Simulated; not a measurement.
# Phonon-limited resistivity of Sc2C (P-3m1)

The plan: relax Sc2C (P-3m1), check its phonons, and, if the lattice is stable, compute its Eliashberg function and ρ(T). The first relaxation steps of the session are not shown, so no cell shown is the starting entry, unless a step says so.

Calculated with an electronic-structure code; DFT PBEsol, scalar-relativistic, plane waves, PAW; PAW set soft_1.

## 1. The cell after earlier relaxation steps

The structure is trigonal, space group P-3m1 (No. 164). The conventional cell has a = 3.288 Å, b = 3.288 Å, c = 5.626 Å, α = 90.00°, β = 90.00°, γ = 120.00°. Nearest to Sc lie 3 C at 2.26 Å. Nearest to C lie 6 Sc at 2.26 Å. Farther neighbours are not listed.

Coordinates:

```cif
data_structure
_symmetry_space_group_name_H-M 'P 1'
_symmetry_Int_Tables_number 1
_cell_length_a 3.2880
_cell_length_b 3.2880
_cell_length_c 5.6255
_cell_angle_alpha 90.000
_cell_angle_beta 90.000
_cell_angle_gamma 120.000
_cell_volume 52.67
loop_
_atom_site_label
_atom_site_type_symbol
_atom_site_fract_x
_atom_site_fract_y
_atom_site_fract_z
_atom_site_occupancy
Sc1 Sc 0.66667 0.33333 0.71714 1
Sc2 Sc 0.33333 0.66667 0.28286 1
C3 C 0.00000 0.00000 0.50000 1
```

## 2. Tight relaxation

Residual forces and stress shift phonon frequencies, so the cell is relaxed again, with tight thresholds and the mesh and smearing of this input. Earlier relaxation steps are not shown.

Input file input.yaml:

```yaml
crystal:
  lattice:
    - [3.2879727345, 0.0, 0.0]
    - [-1.6439863672, 2.847467915, 0.0]
    - [0.0, 0.0, 5.6255482851]
  atoms:
    - { symbol: Sc, position: [0.6666666667, 0.3333333333, 0.717136474] }
    - { symbol: Sc, position: [0.3333333333, 0.6666666667, 0.282863526] }
    - { symbol: C, position: [0.0, 0.0, 0.5] }
kpoints:
  mp_grid: { grid: [9, 9, 6] }
hamiltonian:
  xc: pbesol
  pseudopotentials: { kind: paw, paw: { folder: soft_1 }, xc_functional: pbe }
scf:
  occupations: { method: methfessel_paxton, width: 0.2 }
output:
  forces: true
  stress: true
  eigenvalues: true
relax:
  adjacent_minimum: "off"
  f_tol: 0.001
  max_steps: 60
  cell: { stress_tol: 0.01 }
```

Started as:

```bash
$ dft run input.yaml --threads 4 --pin off --max-ram 12288MiB --backend cpu --events-out ev --progress --plain --runs-dir out
```

Numbers of over 12 decimals in the logs are rounded to 6 here.

The program printed:

```text
[the first part of the log is left out]
  E_paw        = -2028.933481  (= ΣΔE_a)
  E_vpaw       = -351.081522  (= ΣTr[D̂ρ^β])
  E_aug_tail   = 0.000099  (compensation charges beyond the density's cutoff)
  E_ewald      = -1825.595598
  E_core_change = 0.279151  (= ΣΔE_core)
  E_smearing   = -0.003790  (= −TS)
  E_closure    = 0.000000  (closes the sum)
  Σ components = -4470.815220   (vs F -4470.815220, Δ=0.00e0)
--- Forces (eV/Å), atoms counted from 1 ---
  atom   1  Sc     0.00000000     0.00000000    -0.00093799
  atom   2  Sc    -0.00000000    -0.00000000     0.00093799
  atom   3  C      0.00000000     0.00000000     0.00000000
  max |Σ_I F_I| component: 9.25e-18 eV/Å
--- Stress (GPa, compression-positive) ---
       -0.008861      -0.000000       0.000000
       -0.000000      -0.008861       0.000000
        0.000000       0.000000      -0.008915
  P = ⅓ Tr σ = -0.0089 GPa (-0.089 kbar)
--- Band table (eV; the first three rows and the last of 62) ---
  k-point 0: bands = ["-39.1702", "-39.1005", "-18.1385", "-17.7499", "-17.7499", "-17.7059", "-17.6974", "-17.6974", "-0.4574", "5.7652", "7.3832", "8.2148", "8.2148", "11.3778", "11.5478", "11.5478", "12.3503"]
  k-point 1: bands = ["-39.1688", "-39.1019", "-18.1246", "-17.7487", "-17.7487", "-17.7210", "-17.6987", "-17.6987", "-0.4293", "5.5159", "7.7241", "8.2046", "8.2046", "11.2477", "11.4964", "11.4964", "12.4343"]
  k-point 2: bands = ["-39.1658", "-39.1050", "-18.0930", "-17.7548", "-17.7461", "-17.7461", "-17.7013", "-17.7013", "-0.3715", "5.1496", "8.1845", "8.1845", "8.3318", "10.9258", "11.4035", "11.4035", "12.6240"]
  k-point 61: bands = ["-39.0891", "-39.0891", "-18.0432", "-18.0357", "-18.0357", "-17.8999", "-17.7632", "-17.7632", "0.8101", "6.8175", "6.8175", "7.6608", "10.1312", "10.1312", "10.6964", "11.4445", "12.3901"]
--- Relaxed structure (3 steps of the walk, 2 accepted, 1 SCFs on fresh bases) ---
  F+E_penalty+E_count = -4470.81522006 eV   max|allowed force component| = 9.380e-4 eV/Å   (the final SCF, on the basis selected at the relaxed cell)
  cell:  # Å, volume = 52.6263 Å³
    - [3.287389, -2.8862479671818875e-11, 0]
    - [-1.643694, 2.846962, 0]
    - [-1.3018899345800534e-19, 0, 5.623029]
  atoms:
    - { symbol: Sc, position: [0.666667, 0.333333, 0.717325] }
    - { symbol: Sc, position: [0.333333, 0.666667, 0.282675] }
    - { symbol: C, position: [0.0, 0, 0.500000] }
```

Wall time 3.2 s (4 threads of Arm Neoverse V2, shared host); peak memory 0.38 GiB; 11 s of CPU time.

Little changed from the start: no atom moved by 0.005 Å and no cell edge by 0.1 %.

This step gave:

| Item | Value |
| --- | --- |
| pressure | -0.008879 GPa |
| volume per atom | 17.54 Å³/atom |
| metallic on mesh | yes |
| gap on the k-mesh | 0 eV |

The largest force is now 9.4e-4 eV/Å and the largest stress component 0.0089 GPa, small enough for phonons.

## 3. Coupling and resistivity: q 3×3×2, k 9×9×4, scattering 12×12×8

Phonons, couplings and the Boltzmann equation in one run.

Input file input.yaml:

```yaml
crystal:
  lattice:
    - [3.2873889081, 0.0, 0.0]
    - [-1.643694454, 2.8469623065, 0.0]
    - [0.0, 0.0, 5.6230292668]
  atoms:
    - { symbol: Sc, position: [0.6666666667, 0.3333333333, 0.7173251001] }
    - { symbol: Sc, position: [0.3333333333, 0.6666666667, 0.2826748999] }
    - { symbol: C, position: [0.0, 0.0, 0.5] }
kpoints:
  mp_grid: { grid: [9, 9, 4] }
hamiltonian:
  xc: pbesol
  pseudopotentials: { kind: paw, paw: { folder: soft_1 }, xc_functional: pbe }
scf:
  occupations: { method: methfessel_paxton, width: 0.2 }
output:
  eigenvalues: true
phonons:
  method: dfpt
  qmesh: [3, 3, 2]
  temperatures: { t_max: 1000, t_step: 50 }
  qpath:
    path:
      - [[0.0, 0.0, 0.0], [0.5, 0.0, 0.0], [0.33333333, 0.33333333, 0.0], [0.0, 0.0, 0.0], [0.0, 0.0, 0.5], [0.5, 0.0, 0.5], [0.33333333, 0.33333333, 0.5], [0.0, 0.0, 0.5]]
      - [[0.5, 0.0, 0.5], [0.5, 0.0, 0.0]]
      - [[0.33333333, 0.33333333, 0.5], [0.33333333, 0.33333333, 0.0]]
    npoints: 10
  electrical_resistivity:
    mesh: [12, 12, 8]
    temperatures: [20.0, 50.0, 77.0, 100.0, 150.0, 200.0, 300.0, 400.0, 600.0, 800.0]
```

The program printed:

```text
[the first part of the log is left out]
  E_vxc        = -268.815307  (∫ρ·V_xc dr)
  E_paw        = -2028.937821  (= ΣΔE_a)
  E_vpaw       = -351.089821  (= ΣTr[D̂ρ^β])
  E_aug_tail   = 0.000099  (compensation charges beyond the density's cutoff)
  E_ewald      = -1825.595598
  E_core_change = 0.279151  (= ΣΔE_core)
  E_smearing   = -0.004314  (= −TS)
  E_closure    = -0.000000  (closes the sum)
  Σ components = -4470.815005   (vs F -4470.815005, Δ=0.00e0)
--- Band table (eV; the first three rows and the last of 43) ---
  k-point 0: bands = ["-39.1680", "-39.0982", "-18.1359", "-17.7480", "-17.7480", "-17.7032", "-17.6956", "-17.6956", "-0.4554", "5.7663", "7.3828", "8.2168", "8.2168", "11.3795", "11.5491", "11.5491", "12.3519"]
  k-point 1: bands = ["-39.1651", "-39.1011", "-18.1069", "-17.7456", "-17.7456", "-17.7345", "-17.6981", "-17.6981", "-0.3987", "5.3193", "8.0298", "8.1964", "8.1964", "11.1014", "11.4497", "11.4497", "12.5265"]
  k-point 2: bands = ["-39.1619", "-39.1043", "-18.0720", "-17.7716", "-17.7428", "-17.7428", "-17.7008", "-17.7008", "-0.3397", "4.9993", "8.1766", "8.1766", "8.6565", "10.7100", "11.3623", "11.3623", "12.7374"]
  k-point 42: bands = ["-39.0868", "-39.0868", "-18.0413", "-18.0336", "-18.0336", "-17.8981", "-17.7608", "-17.7608", "0.8123", "6.8194", "6.8194", "7.6623", "10.1312", "10.1312", "10.6973", "11.4459", "12.3916"]
--- Phonons (Γ-DFPT): 4 representative perturbations + reference (Σ response iterations 16) ---
  ASR residual: 4.603e-5 → 0.000e0 eV/Å²; symmetrization residual: 1.020e-8 eV/Å²
  ASR residual per site (eV/Å²): 4.60e-5 4.60e-5 3.83e-5
  Γ frequencies (cm⁻¹): 0.00 0.00 0.00 209.99 209.99 329.06 429.45 429.45 473.05
--- Phonons (arbitrary-q DFPT): 6 irreducible q on the 3×3×2 mesh ---
  q = [0.0000, 0.0000, 0.0000] (star 1, of the zone-centre solve; hermiticity 1.83e-9, symmetrization 4.87e-11): -0.00 -0.00 0.00 209.99 209.99 329.06 429.45 429.45 473.05
  q = [0.0000, 0.0000, -0.5000] (star 1, 4 solved perturbations in 276 linear systems a pass and spin channel, the states on 95 of 324 k-point pairs; hermiticity 2.21e-9, symmetrization 1.11e-9): -25.11 -25.11 110.93 208.33 208.33 314.24 428.41 428.41 475.26
  q = [0.0000, 0.3333, 0.0000] (star 6, 6 solved perturbations on 180 of 324 k-point pairs; hermiticity 1.40e-8, symmetrization 1.31e-10): 140.85 150.37 212.23 222.00 258.00 307.96 437.00 456.91 547.58
  q = [0.0000, 0.3333, -0.5000] (star 6, 6 solved perturbations on 180 of 324 k-point pairs; hermiticity 1.24e-8, symmetrization 1.14e-10): 148.56 157.73 211.15 214.97 254.81 302.78 437.88 450.81 553.09
  q = [0.3333, 0.3333, 0.0000] (star 2, 4 solved perturbations in 476 linear systems a pass and spin channel, the states on 171 of 324 k-point pairs; hermiticity 4.76e-9, symmetrization 1.05e-9): 207.53 228.48 228.48 253.68 253.68 275.46 429.50 524.86 524.86
  q = [0.3333, 0.3333, -0.5000] (star 2, 4 solved perturbations in 476 linear systems a pass and spin channel, the states on 171 of 324 k-point pairs; hermiticity 3.32e-9, symmetrization 2.11e-9): 178.07 221.08 221.08 257.92 257.92 290.76 429.76 525.51 525.51
  sum rule: each row above includes the acoustic sum rule's correction from the zone centre's row sums; it moved no ω² by more than (0.93 cm⁻¹)²
  mesh force constants: q→R imaginary residual 0.00e0; ASR residual 4.603e-5 → 0.000e0 eV/Å²; symmetrization residual 1.066e-14 eV/Å²
  interpolated dispersion: 93 rows × 9 modes
  density of states and harmonic sums: on the 24×24×12 q-mesh, interpolated from the force constants of a 3×3×2 supercell (no non-analytic term)
  largest difference from the sums on the solved wave vectors: F 6.05e-2 eV, S 8.37e-5 and C_V 2.33e-5 eV/K
  zero-point energy: 0.168532 eV/cell   skipped modes (ω ≤ 0): 20, of them read as no rigid motion or as one in doubt: 17 (7.523e-3 modes/cell left out, lowest -25.11 cm⁻¹)   left out of the sums: 8.84e-4 of the cell's modes: C_V's classical limit lies that fraction below 3 k_B per atom; for a crystal, a wire or a layer, F and S can be off by more, and a phonons.interpolated_qmesh denser along its periods is the remedy for the sampling
Error: electrical resistivity: the mode of lowest frequency at the wavevector [0.0000, 0.0000, -0.5000] is imaginary, -25.11 cm⁻¹ (written negative): the force constants describe an unstable lattice; relax the structure, enlarge phonons.supercell (under dfpt, kpoints.mp_grid), or, with a block electrical_resistivity or superconductivity, name a file of force constants under which the crystal is stable (phonons.electron_phonon_force_constants)
The harmonic force constants that this run solved are whole in <dir>
```

It took 93 s on 4 threads; peak memory 0.73 GiB.

The run ended with an error.

The program's message: “electrical resistivity: the mode of lowest frequency at the wavevector [0.0000, 0.0000, -0.5000] is imaginary, -25.11 cm⁻¹ (written negative): the force constants describe an unstable lattice; relax t …”

The run stops because a mode is imaginary on the scattering mesh, where no scattering rate is defined; denser k meshes, other smearings and, between solved wavevectors, finer q meshes show whether the instability is real.

## 4. Electron–phonon run: Fermi–Dirac smearing of 0.25 eV

A wider smearing, here an electronic temperature near 2,900 K, can hold a lattice whose soft mode comes from sharp features of the Fermi surface; what follows then describes hot electrons.

Edit input.yaml of step 3 so:

```diff
@@ -15,3 +15,3 @@
 scf:
-  occupations: { method: methfessel_paxton, width: 0.2 }
+  occupations: { method: fermi_dirac, width: 0.25 }
 output:
```

The program printed:

```text
Warning: phonons: the dynamical matrix that this run interpolates holds no multipole term above the dipole-dipole one, and a site of this crystal is no centre of inversion, so its interpolated transverse optical and acoustic branches and sound speeds can stay off near Gamma, and the density of states and the thermodynamics with them. What a run solves at a wave vector of phonons.qpoints, Gamma apart, where the deck admits one, is free of this, and under fd what a larger phonons.supercell samples
band count auto-derived: 19 (N_el = 26.0; filled up to band 13; 17 by the electrons, moments and atoms)
[...]
Crystal: 3 atoms, lattice volume = 52.626 Å³
Basis set: ecut = 420 eV, 1051 PW (Γ), exchange–correlation on 48×48×80 points (8 copies of the dense FFT grid, shifted against one another)
Bands: 19, of which v1, the nominal top of the filled ones, is band 13 counted from 1 (12 counted from 0)
Symmetry: 12 space group operations
k-points: 43 of 324
[...]
SCF iter   1: F=—  HF=-4472.764709 eV  |F-HF|=—  |Δ(HF+E_count)|=         —  Δρ=7.67e-2  dr2=8.06e0  ethr=3.10e-3  ⟨swp⟩=3.5  Hψ=3154  notcnv=0
[...]
SCF iter  11: F=-4471.061386 eV  HF=-4471.061386 eV  |F-HF|=0.00e0  |Δ(HF+E_count)|=  1.27e-11  Δρ=8.33e-8  dr2=3.35e-12  ethr=1.00e-12  ⟨swp⟩=5.2  Hψ=3090  notcnv=0
SCF 1 converged in 11 iterations: F = -4471.061386 eV  dr2 = 3.35e-12
[...]
iter 1 solved again at ethr=2.65e-8 eV; its pass at ethr=3.10e-3 eV (dr2=6.89e-6 eV) is discarded
SCF iter   1: F=—  HF=-4471.061385 eV  |F-HF|=—  |Δ(HF+E_count)|=         —  Δρ=1.68e-7  dr2=5.30e-12  ethr=2.65e-8  ⟨swp⟩=2.3  Hψ=5078  notcnv=0
eigensolver tolerance schedule: the retry pair's looser diagonalisation over-reported the residual by 1300645.05 of it (diagonalisation noise at an unbounded share of the residual, at the tolerance the schedule requests for it); recorded, not acted on — ethr = c·dr2/N_el stays at c = 1.0e-1
[...]
SCF iter   2: F=—  HF=-4471.061386 eV  |F-HF|=—  |Δ(HF+E_count)|=   7.55e-7  Δρ=1.32e-7  dr2=4.47e-12  ethr=1.00e-12  ⟨swp⟩=5.0  Hψ=2838  notcnv=0
SCF iter   3: F=-4471.061386 eV  HF=-4471.061386 eV  |F-HF|=0.00e0  |Δ(HF+E_count)|=    0.00e0  Δρ=8.95e-8  dr2=2.24e-12  ethr=1.00e-12  ⟨swp⟩=1.0  Hψ=1867  notcnv=0
SCF 2 converged in 3 iterations: F = -4471.061386 eV  dr2 = 2.24e-12
phonons: the bands overlap, so this run is a metal and interpolates without the dipole-dipole term. If the crystal is really an insulator or semiconductor, its LO-TO splitting is missing
NSCF: frozen V_eff on 43 k-points
[...]
DFPT response loops at q = (0, 0, 0) (fractional): preconditioner auto → Kerker (q_TF=auto, 2.426 Å⁻¹) (partly filled bands, converged f_vac=0.000); β = 1.00, the filter's whole step (`scf.mixing.beta` (0.50) is not read by the response loops under this deck's `scf.mixing.preconditioner`; to damp them name `kerker` or `kerker_dos`, under which they read `scf.mixing.beta`, and type it under 1.00, their step now; both keys bind the ground state too); Broyden in place of MSR1
[...]
SCF iter   1: F=—  HF=-4472.764709 eV  |F-HF|=—  |Δ(HF+E_count)|=         —  Δρ=7.67e-2  dr2=8.06e0  ethr=3.10e-3  ⟨swp⟩=3.5  Hψ=3154  notcnv=0
[...]
SCF iter  11: F=-4471.061386 eV  HF=-4471.061386 eV  |F-HF|=1.82e-12  |Δ(HF+E_count)|=  1.27e-11  Δρ=8.23e-8  dr2=3.26e-12  ethr=1.00e-12  ⟨swp⟩=2.1  Hψ=1580  notcnv=0
SCF 3 converged in 11 iterations: F = -4471.061386 eV  dr2 = 3.26e-12
[...]
SCF converged after 11 iterations
Free energy (F): -4471.061386 eV
[...]
Internal energy: -4470.601446 eV  (E = F + TS)
E sigma→0 (E₀):  -4470.831416 eV
Entropy (-TS):   -0.459940 eV (-153.313 meV/atom)
Fermi energy:    9.535847 eV
[...]
--- Band table (eV; the first three rows and the last of 43) ---
  k-point 0: bands = [... 9 lower, 5.7862, 7.3480, 8.2496, 8.2496, 11.4168, 11.6015, 11.6015, 12.3973, ... 2 higher]
  k-point 1: bands = [... 9 lower, 5.3243, 8.0111, 8.2291, 8.2291, 11.1328, 11.5003, 11.5003, 12.5742, ... 2 higher]
  k-point 2: bands = [... 9 lower, 4.9982, 8.2091, 8.2091, 8.6459, 10.7343, 11.4115, 11.4115, 12.7885, ... 2 higher]
  k-point 42: bands = [... 9 lower, 6.8532, 6.8532, 7.6773, 10.1435, 10.1435, 10.6994, 11.4840, 12.4268, ... 2 higher]
[...]
ASR residual: 1.792e-3 → 0.000e0 eV/Å²; symmetrization residual: 3.361e-8 eV/Å²
  ASR residual per site (eV/Å²): 1.79e-3 1.79e-3 5.42e-5
  Γ frequencies (cm⁻¹): 0.00 0.00 0.00 211.01 211.01 323.84 440.98 440.98 482.78
--- Phonons (arbitrary-q DFPT): 6 irreducible q on the 3×3×2 mesh ---
[...]
interpolated dispersion: 93 rows × 9 modes
[...]
zero-point energy: 0.168309 eV/cell   skipped modes (ω ≤ 0): 3   left out of the sums: 4.82e-5 of the cell's modes: C_V's classical limit lies that fraction below 3 k_B per atom; for a crystal, a wire or a layer, F and S can be off by more, and a phonons.interpolated_qmesh denser along its periods is the remedy for the sampling
--- Electrical resistivity: potentials and phonons of a 3×3×2 supercell ---
  scattering by harmonic phonons alone, with no dipole-dipole term; scattering by other electrons, impurities, surfaces and spin disorder is left out, and so is spin–orbit coupling
  the resistivity is that of a variational response, whose dependence on the energy is improved iteratively
  at the Fermi level of each mesh (of a tensor a third of its trace):
           mesh   spin    states/(eV spin)  plasma energy (eV)         λ      λ_tr    ħω_log (meV)
        12×12×8                     1.4725              2.6827    0.3453    0.3030          11.063
          6×6×4                     1.0011              2.5382    0.3736    0.3319           5.592
  resistivity on the deck's mesh, µΩ·cm:
     T (K)       trace/3  mesh converged            xx            yy            zz    lowest order   relaxation time
     20.00     1.5492e-1              no     3.2736e-2     3.2736e-2     3.9928e-1       7.9386e-1         2.2251e-1
     50.00      1.6410e0              no     7.4776e-1     7.4776e-1      3.4276e0        3.4403e0          1.8962e0
     77.00      4.9807e0              no      2.5870e0      2.5870e0      9.7680e0        7.6478e0          5.3640e0
    100.00      8.9403e0              no      4.8259e0      4.8259e0      1.7169e1        1.2104e1          9.4154e0
    150.00      1.9231e1              no      1.0701e1      1.0701e1      3.6290e1        2.3131e1          1.9892e1
    200.00      3.0371e1              no      1.7098e1      1.7098e1      5.6917e1        3.4810e1          3.1180e1
    300.00      5.2174e1              no      2.9734e1      2.9734e1      9.7055e1        5.7794e1          5.3247e1
    400.00      7.1947e1              no      4.1449e1      4.1449e1      1.3294e2        7.9447e1          7.3386e1
    600.00      1.0596e2              no      6.2847e1      6.2847e1      1.9220e2        1.1896e2          1.0849e2
    800.00      1.3527e2              no      8.3087e1      8.3087e1      2.3965e2        1.5454e2          1.3917e2
  mean free path at 20 K (of a tensor a third of its trace): 6797 nm by what each carries, 2968 by the Fermi surface alone
[...]
Hall coefficient in a weak field at 600 K (a third of the trace): 1.563e-10 m³/C (as a tensor it moves by 24.0 % between the two finest meshes); by each state's relaxation time: (none: it, or that of a finer mesh, parts from a neighbouring mesh's by over half of the finer one's); by a constant relaxation time: 1.024e-10 m³/C
[...]
the resistivity times a path that all electrons share, by the Fermi surface of the deck's mesh alone (a third of the trace): 2.107e-15 Ω·m²
  not converged in the mesh (λ; λ_tr; the resistivity at 20 K by 67.10 %; the resistivity at 50 K by 58.13 %; the resistivity at 77 K by 50.66 %; the resistivity at 100 K by 39.56 %; the resistivity at 150 K by 28.14 %; the resistivity at 200 K by 23.11 %; the resistivity at 300 K by 18.19 %; the resistivity at 400 K by 15.50 %; the resistivity at 600 K by 13.91 %; the resistivity at 800 K by 14.60 %): between neighb [...]
  vibrations of 18 cells: unjudged by the run; compare a larger repeat
  the changes of the potential over all sites missed a rigid shift's by 0.00 % (the site terms' by 0.01 %)
  at the force constants' own smearing the fine mesh and the k-points of their solves give squared frequencies that differ by 0.4 % of the larger at the most, at (0, 0, -0.5)
```

Wall time 5.2 min (4 threads); peak memory 2.7 GiB.

Reading the cycles: dr2 is the Hartree energy of the density residual (eV), the measure of convergence; HF is the Harris–Foulkes estimate of the energy, which meets the free energy F at convergence.

This step gave:

```yaml
zero_point_energy: 0.1683 eV/cell
share_of_imaginary_modes_in_the_plain_interpolation_between_solved_wavevectors: 0
highest_frequency_solved_or_plainly_interpolated: 582.6 cm⁻¹
debye_temperature_second_moment: 616 K
resistivity_at_300_k: 52.17 μΩ cm, mean of the axes
coupling_constant_lambda: 0.3453
density_of_states_at_the_fermi_level: 1.473 states/eV a spin and cell
log_mean_phonon_energy_omega_log: 11.06 meV
transport_coupling_constant_lambda_tr: 0.2869, 0.2869, 0.3352 (xx, yy, zz)
drude_plasma_energy: 3.037, 3.037, 1.773 eV (xx, yy, zz)
resistivity_times_mean_free_path: 13.05, 13.05, 37.11 × 10⁻¹⁶ Ω m² (xx, yy, zz)
second_moment_phonon_energy_omega: 31.1 meV, from the broadened α²F curve
```

[end of part 1 of 2]

[Logs are printed without paths, hosts, clocks, repeated set-up lines and the standing remarks that a program may print on its own settings, such as how far it seeks lower states.]

[Hosts, paths, dates, database ids (printed as entryN), source tags and the programs' standing remarks are cut or masked in the printed files.]
